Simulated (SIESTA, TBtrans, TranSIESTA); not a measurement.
# 5 layers of CaO(001) between Li(100) leads: electron transport, part 2 of 6

Wanted: T(E) and the current-voltage curve of 5 layers of CaO(001) between Li(100) leads. The current runs along the third cell vector; the first and last atoms are layers of the leads.

SIESTA 5.4.2, TranSIESTA 5.4.2 and TBtrans 5.4.2; LDA, numerical atomic orbitals (SZP), PseudoDojo norm-conserving files converted to PSML; Green functions with half-infinite leads (the session's first sound run).

So far. Step 2 (The electrode): SIESTA lists orbital radii in bohr. The longest on the lead's atoms, 9.02 bohr, is 4.77 Å, so two such orbitals overlap up to 9.55 Å; the nearest atoms of layers two apart are 8.94 Å apart. The projectors of the pseudopotentials let the Hamiltonian reach a little farther than the overlap.

## Step 3: Self-consistent junction, 0 V

This step: LDA, numerical atomic orbitals (SZP), PseudoDojo norm-conserving files converted to PSML; open system by non-equilibrium Green functions (TranSIESTA 5.4.2).

Now the junction itself. A periodic cycle gives a start, then the density is found from Green functions with open boundaries, summed on a complex contour that starts below the deepest valence shell.

File DEV.fdf:

```
SystemLabel DEV
NumberOfAtoms 23
NumberOfSpecies 3
%block ChemicalSpeciesLabel
  1 3 Li
  2 8 O
  3 20 Ca
%endblock ChemicalSpeciesLabel
LatticeConstant 1.0 Ang
%block LatticeVectors
  3.440000 0.000000 0.000000
  0.000000 3.440000 0.000000
  0.000000 0.000000 34.320000
%endblock LatticeVectors
AtomicCoordinatesFormat Ang
%block AtomicCoordinatesAndAtomicSpecies
  0.000000 0.000000 0.860000 1
  1.720000 1.720000 2.580000 1
  0.000000 0.000000 4.300000 1
  1.720000 1.720000 6.020000 1
  0.000000 0.000000 7.740000 1
  1.720000 1.720000 9.460000 1
  1.720000 1.720000 11.460000 2
  0.000000 0.000000 11.460000 3
  0.000000 0.000000 13.880000 2
  1.720000 1.720000 13.880000 3
  1.720000 1.720000 16.300000 2
  0.000000 0.000000 16.300000 3
  0.000000 0.000000 18.720000 2
  1.720000 1.720000 18.720000 3
  1.720000 1.720000 21.140000 2
  0.000000 0.000000 21.140000 3
  1.720000 1.720000 23.140000 1
  0.000000 0.000000 24.860000 1
  1.720000 1.720000 26.580000 1
  0.000000 0.000000 28.300000 1
  1.720000 1.720000 30.020000 1
  0.000000 0.000000 31.740000 1
  1.720000 1.720000 33.460000 1
%endblock AtomicCoordinatesAndAtomicSpecies
XC.Functional LDA
XC.Authors PW92
PAO.BasisSize SZP
PAO.EnergyShift 0.01 Ry
PAO.SplitNorm 0.15
Mesh.Cutoff 300 Ry
ElectronicTemperature 300 K
Spin non-polarized
MaxSCFIterations 200
SCF.MustConverge true
SCF.DM.Tolerance 0.002
SCF.H.Tolerance 0.03 eV
TS.SCF.DM.Tolerance 0.0001
TS.SCF.H.Tolerance 2.205e-04 Ry
SCF.Mixer.Method Pulay
SCF.Mixer.Weight 0.05
SCF.Mixer.History 10
WriteMullikenPop 1
PAO.Polarization.NonPerturbative true
%block kgrid.MonkhorstPack
  8 0 0 0.0
  0 8 0 0.0
  0 0 2 0.0
%endblock kgrid.MonkhorstPack
%block TS.Elecs
  Left
  Right
%endblock TS.Elecs
%block TS.Elec.Left
  HS ELEC.TSHS
  DM-init bulk
  chemical-potential Left
  semi-inf-direction -A3
  electrode-position 1
  bulk true
  Eta 0.0001 eV
  Out-of-core true
  tbt.Out-of-core false
%endblock TS.Elec.Left
%block TS.Elec.Right
  HS ELEC.TSHS
  DM-init bulk
  chemical-potential Right
  semi-inf-direction +A3
  electrode-position end -1
  bulk true
  Eta 0.0001 eV
  Out-of-core true
  tbt.Out-of-core false
%endblock TS.Elec.Right
%block TS.ChemPots
  Left
  Right
%endblock TS.ChemPots
%block TS.ChemPot.Left
  mu V/2
  contour.eq
    begin
      C-Left
      T-Left
    end
%endblock TS.ChemPot.Left
%block TS.Contour.C-Left
  part circle
  from -70.0 eV + V/2 to -10 kT + V/2
  points 40
  method g-legendre
%endblock TS.Contour.C-Left
%block TS.Contour.T-Left
  part tail
  from prev to inf
  points 10
  method g-fermi
%endblock TS.Contour.T-Left
%block TS.ChemPot.Right
  mu -V/2
  contour.eq
    begin
      C-Right
      T-Right
    end
%endblock TS.ChemPot.Right
%block TS.Contour.C-Right
  part circle
  from -70.0 eV - V/2 to -10 kT - V/2
  points 40
  method g-legendre
%endblock TS.Contour.C-Right
%block TS.Contour.T-Right
  part tail
  from prev to inf
  points 10
  method g-fermi
%endblock TS.Contour.T-Right
TS.Elecs.Neglect.Principal true
TS.Contours.Eq.Pole 2.5 eV
%block TS.Contours.nEq
  neq
%endblock TS.Contours.nEq
%block TS.Contour.nEq.neq
  part line
  from -|V|/2 - 5 kT to |V|/2 + 5 kT
  delta 0.02 eV
  method mid-rule
%endblock TS.Contour.nEq.neq
Diag.ParallelOverK true
SaveElectrostaticPotential true
DM.UseSaveDM true
SolutionMethod transiesta
TS.Voltage 0 eV
TS.SCF.dQ.Converge false
TS.Contours.nEq.Eta 0.005 eV
```

Launch:

```console
$ OMP_NUM_THREADS=1 mpirun -n 4 siesta DEV.fdf > main.scf0.out
```

Output:

```text
[set-up: chosen lines alone; mixer, timer, moment and ruler lines and repeats of a warning are left out throughout]
                           *  WELCOME TO SIESTA  *
reinit: Reading from file DEV.fdf
reinit: System Label: DEV
Semicore shell(s) with  2 electrons included in the valence for Li
Semicore shell(s) with  8 electrons included in the valence for Ca
# WARNING: This information might be incomplete!
siesta: System type = bulk
initatomlists: Number of atoms, orbitals, and projectors:     23   150   259
redata: Spin configuration                          = none
redata: Mesh Cutoff                                 =   300.0000 Ry
redata: Max. number of SCF Iter                     =      200
Total number of electrons:   119.000000
siesta: k-grid: Number of k-points = 77
Electrode: Left has very few k-points in the semi-infinite direction, at least 20 is recommended.
ts: Voltage                                         =    0.0000 Volts
ts: Electronic temperature                          =  300.000000 K
ts: Solution method                                 =    BTD
ts:           >> Electrodes <<
ts: >> Left
ts:   Semi-infinite direction for electrode         = negative wrt. E3
ts:   Chemical shift                                =    0.000000 eV
ts:   Electronic temperature                        =  300.000000 K
ts:   Bulk H, S in electrode region                 =    T
ts: >> Right
ts:   Semi-infinite direction for electrode         = positive wrt. E3
ts:   Chemical shift                                =    0.000000 eV
ts:   Electronic temperature                        =  300.000000 K
ts:   Bulk H, S in electrode region                 =    T
ts:            >> Residual contour <<
ts:    Number of poles                              =   16
ts:          >> Equilibrium contour <<
 Left principal cell is extending out with 64 elements:
    Atom 4 connects with atom 1
    Orbital 19 connects with orbital 4
    Hamiltonian value: |H(19,1964)|@R=2 =  0.282E-02 eV
    Overlap          :  S(19,1964)|@R=2 = -0.951E-05
 Right principal cell is extending out with 64 elements:
    Atom 1 connects with atom 4
    Orbital 4 connects with orbital 19
    Hamiltonian value: |H(4,2959)|@R=-2 =  0.282E-02 eV
    Overlap          :  S(4,2959)|@R=-2 = -0.951E-05
Attempting to read DM, EDM from TSDE file... Failed...
Attempting to read DM from file... Failed...
transiesta: Initialization run using siesta
InitMesh: MESH = 36 x 36 x 360 = 466560
InitMesh: Mesh cutoff (required, used) =   300.000   302.684 Ry
[...]
iscf     Eharris(eV)        E_KS(eV)     FreeEng(eV)     dDmax    Ef(eV) dHmax(eV)
   scf:    1    -9907.212794   -10006.463296   -10006.481766  1.718614 -6.128569 23.344672
   scf:    2    -9995.142650   -10007.117875   -10007.140902  0.060259 -6.496339 33.319890
   scf:    3   -10013.998578   -10013.090626   -10013.109252  0.023916 -6.224323  6.832903
   scf:    4   -10025.607144   -10019.870733   -10019.888468  0.191244 -6.201671  5.671778
   scf:    5   -10024.973980   -10023.985793   -10024.001750  0.404451 -6.216154  8.198141
   scf:    6   -10023.926330   -10023.956673   -10023.972589  0.001800 -6.214847  8.601601
   scf:    7    -6308.936050    -8765.926206    -8765.967212  0.616872 -5.060960503.663437
   scf:    8   -10222.223019   -10013.433679   -10013.454275  0.511932 -6.116196 41.850964
   scf:    9   -10017.442516   -10023.545240   -10023.563986  0.243184 -6.296092 11.987164
mix: Pulay -- inversion failed, > SVD [rank/size] 6 / 8
   scf:   10   -10024.458665   -10024.345231   -10024.362818  0.056261 -6.252711  1.218559
   scf:   11   -10024.336381   -10024.342363   -10024.360143  0.004104 -6.257121  1.733285
   scf:   12   -10024.040262   -10024.242086   -10024.260541  0.074416 -6.215942  2.803576
   scf:   13   -10022.057872   -10023.412678   -10023.431835  0.037147 -6.291079 13.093891
   scf:   14   -10024.694980   -10024.312290   -10024.330987  0.076969 -6.264641  3.672250
   scf:   15   -10024.287665   -10024.300459   -10024.319234  0.003037 -6.265159  4.026609
   scf:   16   -10024.313051   -10024.307439   -10024.326176  0.003729 -6.260927  3.745941
   scf:   17   -10024.297286   -10024.302576   -10024.321376  0.001626 -6.262085  3.946025
   scf:   18   -10024.281367   -10024.294826   -10024.313587  0.013297 -6.266724  4.119960
   scf:   19   -10024.260241   -10024.277962   -10024.296781  0.000800 -6.268485  4.553083
   scf:   20   -10024.381548   -10024.368101   -10024.386551  0.008079 -6.257730  0.327554
   scf:   21   -10024.368942   -10024.368664   -10024.387105  0.001658 -6.257523  0.097338
   scf:   22   -10024.369345   -10024.369149   -10024.387550  0.005149 -6.257187  0.160716
   scf:   23   -10024.369330   -10024.369537   -10024.387879  0.001173 -6.256484  0.227128
   scf:   24   -10024.359656   -10024.366747   -10024.384951  0.003261 -6.252718  0.876594
[... further lines left out ...]
ts-q:    94.483    11.410     0.529    11.410     0.597  0.192E-01
ts-scf:    5   -10158.964631   -10158.534285   -10158.534285  0.003161 -6.253730  0.430453
ts-q:    94.462    11.410     0.518    11.410     0.591 -0.182E-01
ts-scf:    6   -10157.691935   -10158.127926   -10158.127926  0.002619 -6.253730  0.461921
ts-q:    94.464    11.410     0.518    11.410     0.594 -0.135E-01
ts-scf:    7   -10158.203388   -10158.164413   -10158.164413  0.000496 -6.253730  0.333345
ts-q:    94.485    11.410     0.525    11.410     0.602  0.229E-01
ts-scf:    8   -10158.836698   -10158.489440   -10158.489440  0.002461 -6.253730  0.339341
ts-q:    94.475    11.410     0.521    11.410     0.599  0.503E-02
ts-scf:    9   -10158.099792   -10158.301953   -10158.301953  0.001093 -6.253730  0.058358
ts-q:    94.473    11.410     0.521    11.410     0.598  0.213E-02
ts-scf:   10   -10158.227224   -10158.265766   -10158.265766  0.000426 -6.253730  0.080240
ts-q:    94.472    11.410     0.519    11.410     0.598 -0.894E-03
ts-scf:   11   -10158.183790   -10158.226000   -10158.226000  0.000440 -6.253730  0.052028
ts-q:    94.474    11.410     0.521    11.410     0.598  0.384E-02
ts-scf:   12   -10158.350625   -10158.286604   -10158.286604  0.000443 -6.253730  0.049972
ts-q:    94.473    11.410     0.520    11.410     0.599  0.260E-02
ts-scf:   13   -10158.242439   -10158.264993   -10158.264993  0.000269 -6.253730  0.009195
ts-q:    94.473    11.410     0.520    11.410     0.598  0.191E-02
ts-scf:   14   -10158.251806   -10158.258654   -10158.258654  0.000041 -6.253730  0.004232
ts-q:    94.473    11.410     0.520    11.410     0.599  0.245E-02
ts-scf:   15   -10158.277453   -10158.267853   -10158.267853  0.000155 -6.253730  0.011128
ts-q:    94.473    11.410     0.520    11.410     0.598  0.193E-02
ts-scf:   16   -10158.258271   -10158.263256   -10158.263256  0.000045 -6.253730  0.000551
SCF Convergence by DM+H criterion
max |DM_out - DM_in|         :     0.0000450132
max |H_out - H_in|      (eV) :     0.0005514310
     Q(TS) - Q(dev)          :     0.0019291112
SCF cycle converged after 16 iterations
[...]
siesta: E_KS(eV) =           -10024.4076
[...]
Max    0.654580    constrained
[...]
Max    0.654580    constrained
[...]
transiesta: Charge distribution, target =    119.00000
Total charge                  [Q]  :    119.00193
Device                        [D]  :     94.47280
Left                          [E1] :    11.41047
Left                 / device [C1] :     0.52033
Right                         [E2] :    11.41047
Right                / device [C2] :     0.59832
Other                         [O]  :      0.58953
Excess charge                [dQ]  :  1.92911E-03
[...]
siesta: Final energy (eV):
siesta:  Band Struct. =   -3401.726564
siesta:       Kinetic =    5198.706720
siesta:       Hartree =   34298.444389
siesta:         Edftu =       0.000000
siesta:       Eso     =       0.000000
siesta:    Ext. field =       0.000000
siesta:         Exch. =   -1904.527775
siesta:         Corr. =    -216.307650
siesta:     Bulk bias =       0.000000
siesta:   Exch.-corr. =   -2120.835425
siesta:  Ion-electron =  -74873.338509
siesta:       Ion-ion =   27472.615186
siesta:       Ekinion =       0.000000
siesta: D3 dispersion =       0.000000
siesta:         Total =  -10024.407638
ts:         E-dN  =       0.000000
ts:     Band Stru =   -2509.181795
ts:       Kinetic =    4073.694309
ts:      Ion-elec =  -73882.181715
ts:         Total =  -10158.263256
siesta:         Fermi =      -6.253730
siesta: Atomic forces (eV/Ang):
siesta:      1    0.000000    0.000000   -0.014126
siesta:      2   -0.000000    0.000000    0.024139
siesta:      3    0.000000   -0.000000   -0.028665
siesta:      4   -0.000000    0.000000   -0.052010
siesta:      5    0.000000   -0.000000    0.019606
siesta:      6    0.000000    0.000000    0.182577
siesta:      7   -0.000000   -0.000000   -0.228189
siesta:      8    0.000000    0.000000   -0.654580
siesta:      9   -0.000000   -0.000000   -0.020707
siesta:     10   -0.000000    0.000000   -0.067766
siesta:     11   -0.000000   -0.000000    0.001734
siesta:     12    0.000000    0.000000   -0.000199
siesta:     13   -0.000000   -0.000000    0.019833
siesta:     14   -0.000000    0.000000    0.067520
siesta:     15   -0.000000   -0.000000    0.229343
siesta:     16    0.000000    0.000000    0.653329
siesta:     17    0.000000    0.000000   -0.183869
siesta:     18   -0.000000   -0.000000    0.063503
siesta:     19   -0.000000   -0.000000    0.017969
siesta:     20   -0.000000    0.000000   -0.026086
siesta:     21    0.000000    0.000000   -0.003413
siesta:     22   -0.000000    0.000000    0.004591
siesta:     23    0.000000    0.000000   -0.003952
siesta: ----------------------------------------
siesta:    Tot    0.000000   -0.000000    0.000583
[...]
WARNING: BASIS_ENTHALPY and BASIS_HARRIS_ENTHALPY files are deprecated. They will be removed in future releases.
[...]
Mulliken Atomic Populations:
Atom #   charge [q] valence [e]  Species
     1     0.000230    2.999770  Li
     2    -0.002516    3.002516  Li
     3     0.007178    2.992822  Li
     4     0.029707    2.970293  Li
     5     0.015353    2.984647  Li
     6    -0.107231    3.107231  Li
     7    -0.614504    6.614504  O
     8     0.709351    9.290649  Ca
     9    -0.635393    6.635393  O
    10     0.616058    9.383942  Ca
    11    -0.631780    6.631780  O
    12     0.592544    9.407456  Ca
    13    -0.635421    6.635421  O
    14     0.615968    9.384032  Ca
    15    -0.614521    6.614521  O
    16     0.708793    9.291207  Ca
    17    -0.107331    3.107331  Li
    18     0.004861    2.995139  Li
    19     0.051120    2.948880  Li
    20    -0.001822    3.001822  Li
    21    -0.001835    3.001835  Li
    22    -0.000612    3.000612  Li
    23    -0.000127    3.000127  Li
--------------------
 Total    -0.001929
[...]
Job completed
Job completed
```

Elapsed: 63 s, on 4 MPI ranks of Arm Neoverse V1, shared host; peak memory 0.93 GiB.

This step gave:

| Property | Result |
| --- | --- |
| orbitals | 150 |
| excess charge of the open region | 0.00193 e |

The open region is not held to a fixed charge; it ends 0.0019 electron over neutrality, which is small.

(Continued in part 3 of 6.)

[Logs are printed without paths, hosts, clocks, repeated set-up lines and the standing remarks that a program may print on its own settings, such as how far it seeks lower states.]

[Hosts, paths, dates, database ids (printed as entryN), source tags and the programs' standing remarks are cut or masked in the printed files.]

[The hand estimate by Mott's formula is printed only where it lies within 25 % of the full integral.]
